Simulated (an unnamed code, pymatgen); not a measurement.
**Powder indexing, worked**

Radiation: Co Kα1 X-rays, λ = 1.78896 Å. One phase. Its formula is Mg2B4Ru.

Simulated with pymatgen: kinematic powder X-ray diffraction, neutral independent atoms without anomalous dispersion, Lorentz-polarisation factor of an unpolarised beam without monochromator; isotropic B of 0.33 Å² (Ru), 0.46 Å² (Mg) and 0.73 Å² (B). Listed are lines of intensity 0.5 or more between 5° and 85°, the first 20.

```tsv
2θ (°)	I
14.590	100.0
29.424	15.7
31.645	39.3
35.089	20.2
38.111	8.7
41.083	39.4
44.785	14.3
46.710	3.9
48.866	34.0
49.198	52.7
51.335	3.2
56.172	25.7
61.052	0.9
62.333	6.4
64.056	9.0
64.452	9.0
66.094	3.3
66.706	2.9
72.031	2.7
72.225	6.2
```

Find the lattice, the cell and the symmetry.

A cell with orthorhombic axes accounts for every line: 1/d² = h²/a² + k²/b² + l²/c². Least squares over the listed lines gives 1/a² = 0.108537, 1/b² = 0.087881 and 1/c² = 0.005038 Å⁻².

| 2θ (°) | 1/d² obs | hkl | 1/d² calc |
| --- | --- | --- | --- |
| 14.590 | 0.02015 | 002 | 0.02015 |
| 29.424 | 0.08061 | 004 | 0.08061 |
| 31.645 | 0.09292 | 011 | 0.09292 |
| 35.089 | 0.11357 | 101 | 0.11358 |
| 38.111 | 0.13322 | 013 | 0.13323 |
| 41.083 | 0.15388 | 103 | 0.15388 |
| 44.785 | 0.18138 | 006 | 0.18138 |
| 46.710 | 0.19642 | 110 | 0.19642 |
| 48.866 | 0.21384 | 015 | 0.21384 |
| 49.198 | 0.21657 | 112 | 0.21657 |
| 51.335 | 0.23449 | 105 | 0.23449 |
| 56.172 | 0.27703 | 114 | 0.27703 |
| 61.052 | 0.32245 | 008 | 0.32245 |
| 62.333 | 0.33475 | 017 | 0.33476 |
| 64.056 | 0.35153 | 020 | 0.35152 |
| 64.452 | 0.35542 | 107 | 0.35541 |
| 66.094 | 0.37168 | 022 | 0.37168 |
| 66.706 | 0.37780 | 116 | 0.37780 |
| 72.031 | 0.43213 | 024 | 0.43214 |
| 72.225 | 0.43415 | 200 | 0.43415 |

Cell: a = 3.0354 Å, b = 3.3733 Å, c = 14.0883 Å; volume 144.3 Å³. The axes may be named in another order, which changes the symbols below.

All indices obey h+k+l=2n, so the lattice is body-centred (I). The space group sets no further condition on zones or rows. Absences alone leave I222, I2_12_12_1, I2mm, Im2m, Imm2 and Immm; intensities must choose among them.

In the model, 2 formula units of Mg2B4Ru fill the cell, 10.3 Å³ a site, density 4.44 g/cm³.

The pattern was computed from this structure, Mg2B4Ru, Immm (no. 71):

```csv
site,atom,x,y,z
2b,Ru,1/2,0,0
4i,Mg,0,0,0.8184
4j,B,1/2,0,0.5628
4i,B,0,0,0.6185
```

The structure is made up (other elements in a known structure type) and was relaxed with DFT (r2SCAN) in that symmetry; it need not be stable.

Run times and hardware (Mg2B4Ru), all on 4 threads of Arm Neoverse V1, shared host:

| program | run | level | atoms | k-mesh | cutoff | wall time |
| --- | --- | --- | --- | --- | --- | --- |
| pymatgen | X-ray powder pattern | – | – | – | – | 1.5 s |
| unnamed code | cell relaxation | r2SCAN | 7 | 11×11×11 | 500 eV | 1.7 min |

[Logs are printed without paths, hosts, clocks, repeated set-up lines and the standing remarks that a program may print on its own settings, such as how far it seeks lower states.]

[A formula made up here can match a known compound.]
